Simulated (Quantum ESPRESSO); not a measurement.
# Band extrema and thermoelectric coefficients of Al3GaAs4 (ordered alloy, x = 0.25, cubic ordering, run in its primitive cell, cell built by hand), part 3 of 6

How do electrons and holes move in Al3GaAs4 (ordered alloy, x = 0.25, cubic ordering, run in its primitive cell, cell built by hand)? Find the band edges, their curvature and the transport coefficients against doping.

Quantum ESPRESSO 7.5; DFT PBEsol, scalar-relativistic, plane waves, GBRV ultrasoft pseudopotentials.

So far, gap on the ground-state mesh (eV): step 2 (a first look on a coarse mesh) 1.08; step 3 (relaxing cell and atoms, occupations fixed, SCF threshold …) 1.05. The relaxed cell has a = 5.674 Å (conventional setting).

The structure was built from a prototype and need not be the compound's stable phase.

## (4) Ground state

The self-consistent density of the unstrained cell, on which its band runs build.

Input file scf.in:

```
 &control
    calculation='scf',
    prefix='x',
    outdir='./tmp',
    pseudo_dir='./pseudo',
    tprnfor=.true.,
    tstress=.true.,
 /
 &system
    ibrav=0,
    nat=8,
    ntyp=3,
    ecutwfc=45.0,
    ecutrho=270.0,
    occupations='fixed',
    nbnd=26,
 /
 &electrons
    conv_thr=1.0d-12,
    mixing_beta=0.7,
    electron_maxstep=100,
 /
ATOMIC_SPECIES
 Ga     69.7230  Ga.upf
 Al     26.9815  Al.upf
 As     74.9216  As.upf
CELL_PARAMETERS angstrom
     5.674285332    0.000000000    0.000000000
     0.000000000    5.674285332    0.000000000
     0.000000000    0.000000000    5.674285332
ATOMIC_POSITIONS crystal
 Ga     0.000000000   0.000000000   0.000000000
 Al     0.000000000   0.500000000   0.500000000
 Al     0.500000000   0.000000000   0.500000000
 Al     0.500000000   0.500000000   0.000000000
 As     0.250257652   0.250257652   0.250257652
 As     0.250257652   0.749742348   0.749742348
 As     0.749742348   0.250257652   0.749742348
 As     0.749742348   0.749742348   0.250257652
K_POINTS automatic
 4 4 4 0 0 0
```

Launch:

```console
OMP_NUM_THREADS=1 mpirun -n 4 pw.x -nk 4 -in scf.in > scf.out
```

Log:

```text
[banner, memory and clock lines left out]
Program PWSCF v.7.5

     Message from routine setup:
     using ibrav=0 with symmetry is DISCOURAGED, use correct ibrav instead

     G-vector sticks info

     bravais-lattice index     =            0
     lattice parameter (alat)  =      10.7228  a.u.
     unit-cell volume          =    1232.9064 (a.u.)^3
     number of atoms/cell      =            8
     number of atomic types    =            3
     number of electrons       =        48.00
     number of Kohn-Sham states=           26
     kinetic-energy cutoff     =      45.0000  Ry
     charge density cutoff     =     270.0000  Ry
     scf convergence threshold =      1.0E-12
     mixing beta               =       0.7000
     number of iterations used =            8  plain     mixing
     Exchange-correlation= SLA  PW   PSX  PSC
                           (   1   4  10   8   0   0   0)

     celldm(1)=  10.722845  celldm(2)=   0.000000  celldm(3)=   0.000000
     celldm(4)=   0.000000  celldm(5)=   0.000000  celldm(6)=   0.000000

     crystal axes: (cart. coord. in units of alat)
               a(1) = (   1.000000   0.000000   0.000000 )
               a(2) = (   0.000000   1.000000   0.000000 )
               a(3) = (   0.000000   0.000000   1.000000 )

     reciprocal axes: (cart. coord. in units 2 pi/alat)
               b(1) = (  1.000000  0.000000  0.000000 )
               b(2) = (  0.000000  1.000000  0.000000 )
               b(3) = (  0.000000  0.000000  1.000000 )

     PseudoPot. # 1 for Ga read from file:
     ./pseudo/Ga.upf
     Pseudo is Ultrasoft + core correction, Zval = 19.0
     Using radial grid of  871 points,  6 beta functions with:
                l(1) =   0
                l(2) =   0
                l(3) =   1
                l(4) =   1
                l(5) =   2
                l(6) =   2
     Q(r) pseudized with  8 coefficients,  rinner =    1.250   1.250   1.250
                                                       1.250   1.250

     PseudoPot. # 2 for Al read from file:
     ./pseudo/Al.upf
     Pseudo is Ultrasoft + core correction, Zval =  3.0
     Using radial grid of  893 points,  3 beta functions with:
                l(1) =   0
                l(2) =   1
                l(3) =   2
     Q(r) pseudized with  8 coefficients,  rinner =    0.900   0.900   0.900
                                                       0.900   0.900

     PseudoPot. # 3 for As read from file:
     ./pseudo/As.upf
     Pseudo is Ultrasoft + core correction, Zval =  5.0
     Using radial grid of  875 points,  6 beta functions with:
                l(1) =   0
                l(2) =   0
                l(3) =   1
                l(4) =   1
                l(5) =   2
                l(6) =   2
     Q(r) pseudized with  8 coefficients,  rinner =    1.300   1.300   1.300
                                                       1.300   1.300

     atomic species   valence    mass     pseudopotential
     Ga               19.00    69.72300     Ga( 1.00)
     Al                3.00    26.98150     Al( 1.00)
     As                5.00    74.92160     As( 1.00)

     24 Sym. Ops. (no inversion) found

   Cartesian axes

     site n.     atom                  positions (alat units)
         1        Ga     tau(   1) = (   0.0000000   0.0000000   0.0000000  )
         2        Al     tau(   2) = (   0.0000000   0.5000000   0.5000000  )
         3        Al     tau(   3) = (   0.5000000   0.0000000   0.5000000  )
         4        Al     tau(   4) = (   0.5000000   0.5000000   0.0000000  )
         5        As     tau(   5) = (   0.2502577   0.2502577   0.2502577  )
         6        As     tau(   6) = (   0.2502577   0.7497423   0.7497423  )
         7        As     tau(   7) = (   0.7497423   0.2502577   0.7497423  )
         8        As     tau(   8) = (   0.7497423   0.7497423   0.2502577  )

     number of k points=    10
                       cart. coord. in units 2pi/alat
        k(    1) = (   0.0000000   0.0000000   0.0000000), wk =   0.0312500
        k(    2) = (   0.0000000   0.0000000   0.2500000), wk =   0.1875000
        k(    3) = (   0.0000000   0.0000000  -0.5000000), wk =   0.0937500
        k(    4) = (   0.0000000   0.2500000   0.2500000), wk =   0.3750000
        k(    5) = (   0.0000000   0.2500000  -0.5000000), wk =   0.3750000
        k(    6) = (   0.0000000  -0.5000000  -0.5000000), wk =   0.0937500
        k(    7) = (   0.2500000   0.2500000   0.2500000), wk =   0.2500000
        k(    8) = (   0.2500000   0.2500000  -0.5000000), wk =   0.3750000
        k(    9) = (   0.2500000  -0.5000000  -0.5000000), wk =   0.1875000
        k(   10) = (  -0.5000000  -0.5000000  -0.5000000), wk =   0.0312500

     Dense  grid:    92349 G-vectors     FFT dimensions: (  60,  60,  60)

     Smooth grid:    50301 G-vectors     FFT dimensions: (  45,  45,  45)

     Initial potential from superposition of free atoms

     starting charge      46.9920, renormalised to      48.0000
     Starting wfcs are   40 randomized atomic wfcs

     per-process dynamical memory:    75.6 Mb

     Self-consistent Calculation

     iteration #  1     ecut=    45.00 Ry     beta= 0.70
     Davidson diagonalization with overlap
     ethr =  1.00E-02,  avg # of iterations =  2.3

     total energy              =    -594.64069790 Ry
     estimated scf accuracy    <       1.07654928 Ry

     iteration #  2     ecut=    45.00 Ry     beta= 0.70
     Davidson diagonalization with overlap
     ethr =  2.24E-03,  avg # of iterations =  3.0

     total energy              =    -594.99791612 Ry
     estimated scf accuracy    <       0.72998922 Ry

     iteration #  3     ecut=    45.00 Ry     beta= 0.70
     Davidson diagonalization with overlap
     ethr =  1.52E-03,  avg # of iterations =  2.0

     total energy              =    -595.14540010 Ry
     estimated scf accuracy    <       0.01850707 Ry

     iteration #  4     ecut=    45.00 Ry     beta= 0.70
     Davidson diagonalization with overlap
     ethr =  3.86E-05,  avg # of iterations =  7.0

     total energy              =    -595.15005970 Ry
     estimated scf accuracy    <       0.00117610 Ry

     iteration #  5     ecut=    45.00 Ry     beta= 0.70
     Davidson diagonalization with overlap
     ethr =  2.45E-06,  avg # of iterations =  6.7

     total energy              =    -595.15023807 Ry
     estimated scf accuracy    <       0.00028188 Ry

     iteration #  6     ecut=    45.00 Ry     beta= 0.70
     Davidson diagonalization with overlap
     ethr =  5.87E-07,  avg # of iterations =  2.9

     total energy              =    -595.15024328 Ry
     estimated scf accuracy    <       0.00004835 Ry

     iteration #  7     ecut=    45.00 Ry     beta= 0.70
     Davidson diagonalization with overlap
     ethr =  1.01E-07,  avg # of iterations =  4.4

     total energy              =    -595.15026587 Ry
     estimated scf accuracy    <       0.00000418 Ry

     iteration #  8     ecut=    45.00 Ry     beta= 0.70
     Davidson diagonalization with overlap
     ethr =  8.71E-09,  avg # of iterations =  5.0

     total energy              =    -595.15026668 Ry
     estimated scf accuracy    <       0.00000294 Ry

     iteration #  9     ecut=    45.00 Ry     beta= 0.70
     Davidson diagonalization with overlap
     ethr =  6.13E-09,  avg # of iterations =  2.0

     total energy              =    -595.15026733 Ry
     estimated scf accuracy    <       0.00000004 Ry

     iteration # 10     ecut=    45.00 Ry     beta= 0.70
     Davidson diagonalization with overlap
     ethr =  8.43E-11,  avg # of iterations =  6.9

     total energy              =    -595.15026742 Ry
     estimated scf accuracy    <       0.00000002 Ry

     iteration # 11     ecut=    45.00 Ry     beta= 0.70
     Davidson diagonalization with overlap
     ethr =  3.97E-11,  avg # of iterations =  2.4

     total energy              =    -595.15026743 Ry
     estimated scf accuracy    <          9.2E-10 Ry

     iteration # 12     ecut=    45.00 Ry     beta= 0.70
     Davidson diagonalization with overlap
     ethr =  1.93E-12,  avg # of iterations =  4.5

     total energy              =    -595.15026743 Ry
     estimated scf accuracy    <          9.4E-10 Ry

     iteration # 13     ecut=    45.00 Ry     beta= 0.70
     Davidson diagonalization with overlap
     ethr =  1.93E-12,  avg # of iterations =  2.6

     total energy              =    -595.15026743 Ry
     estimated scf accuracy    <          7.1E-12 Ry

     iteration # 14     ecut=    45.00 Ry     beta= 0.70
     Davidson diagonalization with overlap
     ethr =  1.00E-13,  avg # of iterations =  4.8

     total energy              =    -595.15026743 Ry
     estimated scf accuracy    <          5.6E-12 Ry

     iteration # 15     ecut=    45.00 Ry     beta= 0.70
     Davidson diagonalization with overlap
     ethr =  1.00E-13,  avg # of iterations =  1.0

     total energy              =    -595.15026743 Ry
     estimated scf accuracy    <          1.3E-12 Ry

     iteration # 16     ecut=    45.00 Ry     beta= 0.70
     Davidson diagonalization with overlap
     ethr =  1.00E-13,  avg # of iterations =  1.0

     End of self-consistent calculation

          k = 0.0000 0.0000 0.0000 (  6355 PWs)   bands (ev):

   -88.5547 -88.5547 -88.5547  -9.1630  -9.1630  -9.1630  -9.0867  -9.0867
    -6.7871  -4.6933  -4.6933  -4.6933  -0.9959  -0.2283  -0.2283   2.9823
     2.9823   2.9823   2.9963   2.9963   2.9963   5.2798   5.2798   5.2798
     6.4989   6.6423

          k = 0.0000 0.0000 0.2500 (  6283 PWs)   bands (ev):

   -88.5545 -88.5545 -88.5545  -9.1642  -9.1636  -9.1636  -9.0866  -9.0862
    -6.5759  -5.1610  -4.6744  -4.6744  -0.7388  -0.0901   0.3646   2.4411
     2.5078   2.6121   2.6121   3.2157   3.2157   3.7633   4.7501   4.7501
     6.8552   7.6122

          k = 0.0000 0.0000-0.5000 (  6302 PWs)   bands (ev):

   -88.5546 -88.5546 -88.5546  -9.1655  -9.1642  -9.1642  -9.0865  -9.0857
    -6.0543  -5.8935  -4.6551  -4.6551  -0.5340   0.0865   1.7300   1.9602
     2.0541   2.0623   2.3193   2.3193   3.8104   3.8104   3.9091   3.9091
     7.5148   7.7215

          k = 0.0000 0.2500 0.2500 (  6274 PWs)   bands (ev):

   -88.5545 -88.5545 -88.5545  -9.1654  -9.1642  -9.1642  -9.0864  -9.0859
    -6.3755  -5.1052  -5.0418  -4.7230  -0.5258   0.1881   0.3882   1.7492
     2.5874   2.6008   2.6954   3.1308   3.1436   3.3739   4.1521   5.0977
     7.3086   7.9247

          k = 0.0000 0.2500-0.5000 (  6284 PWs)   bands (ev):

   -88.5546 -88.5545 -88.5545  -9.1664  -9.1648  -9.1648  -9.0862  -9.0854
    -5.8884  -5.7342  -4.8954  -4.8602  -0.3824   0.1855   1.2124   1.4588
     1.8004   1.8293   3.1710   3.2483   3.2930   3.3019   4.2033   4.2625
     8.3986   8.7818

          k = 0.0000-0.5000-0.5000 (  6256 PWs)   bands (ev):

   -88.5545 -88.5544 -88.5544  -9.1674  -9.1655  -9.1655  -9.0860  -9.0850
[...]
8.1081   8.5059

          k = 0.2500 0.2500 0.2500 (  6274 PWs)   bands (ev):

[...]
7.2586   7.6792

          k = 0.2500 0.2500-0.5000 (  6290 PWs)   bands (ev):

[...]
-5.7511  -5.6005  -5.0236  -4.9708  -0.5865  -0.0909   0.5512   0.7371
     2.4095   2.4985   3.6311   3.6439   3.8373   3.8836   4.0630   4.1408
     7.7745   8.2076

          k = 0.2500-0.5000-0.5000 (  6260 PWs)   bands (ev):

   -88.5545 -88.5544 -88.5544  -9.1674  -9.1665  -9.1665  -9.0855  -9.0850
    -5.4924  -5.2765  -5.2765  -5.2764  -0.6340  -0.0086   0.0047   0.0047
     3.2343   3.3378   3.3378   3.3531   4.3011   4.3671   4.3671   4.3672
     7.4576   8.1533

          k =-0.5000-0.5000-0.5000 (  6272 PWs)   bands (ev):

   -88.5545 -88.5545 -88.5545  -9.1675  -9.1675  -9.1675  -9.0850  -9.0850
    -5.4472  -5.2299  -5.2299  -5.2299  -1.0123  -0.4048  -0.4048  -0.4048
     4.3471   4.3471   4.3471   4.3893   4.3893   4.4303   4.4303   4.4303
     6.3291   7.2819

     highest occupied, lowest unoccupied level (ev):     5.2798    6.3291

!    total energy              =    -595.15026743 Ry
     estimated scf accuracy    <          5.7E-14 Ry

     The total energy is the sum of the following terms:
     one-electron contribution =    -477.75201771 Ry
     hartree contribution      =     256.52745249 Ry
     xc contribution           =    -185.93991209 Ry
     ewald contribution        =    -187.98579012 Ry

     convergence has been achieved in  16 iterations

     Forces acting on atoms (cartesian axes, Ry/au):

     atom    1 type  1   force =     0.00000000    0.00000000    0.00000000
     atom    2 type  2   force =     0.00000000    0.00000000    0.00000000
     atom    3 type  2   force =     0.00000000    0.00000000    0.00000000
     atom    4 type  2   force =     0.00000000    0.00000000    0.00000000
     atom    5 type  3   force =    -0.00000045   -0.00000045   -0.00000045
     atom    6 type  3   force =    -0.00000045    0.00000045    0.00000045
     atom    7 type  3   force =     0.00000045   -0.00000045    0.00000045
     atom    8 type  3   force =     0.00000045    0.00000045   -0.00000045

     Total force =     0.000002     Total SCF correction =     0.000000

     Computing stress (Cartesian axis) and pressure

          total   stress  (Ry/bohr**3)                   (kbar)     P=        0.02
   0.00000013   0.00000000   0.00000000            0.02        0.00        0.00
   0.00000000   0.00000013   0.00000000            0.00        0.02        0.00
   0.00000000   0.00000000   0.00000013            0.00        0.00        0.02

     XML data file, charge density, pseudopotentials, collected wavefunctions
```

Run time: 27 s. Hardware: 4 MPI ranks of Arm Neoverse V1, shared host; peak memory 0.2 GiB; 1.8 min of CPU time.

At this level the gap is 1.05 eV on the k-mesh of the self-consistent run, which can miss the band edges.

(Continued in part 4 of 6.)

[Launcher and loader lines and one remark on files are left out of these logs.]

[Logs are printed without paths, hosts, clocks, repeated set-up lines and the standing remarks that a program may print on its own settings, such as how far it seeks lower states.]

[Hosts, paths, dates, database ids (printed as entryN), source tags and the programs' standing remarks are cut or masked in the printed files.]
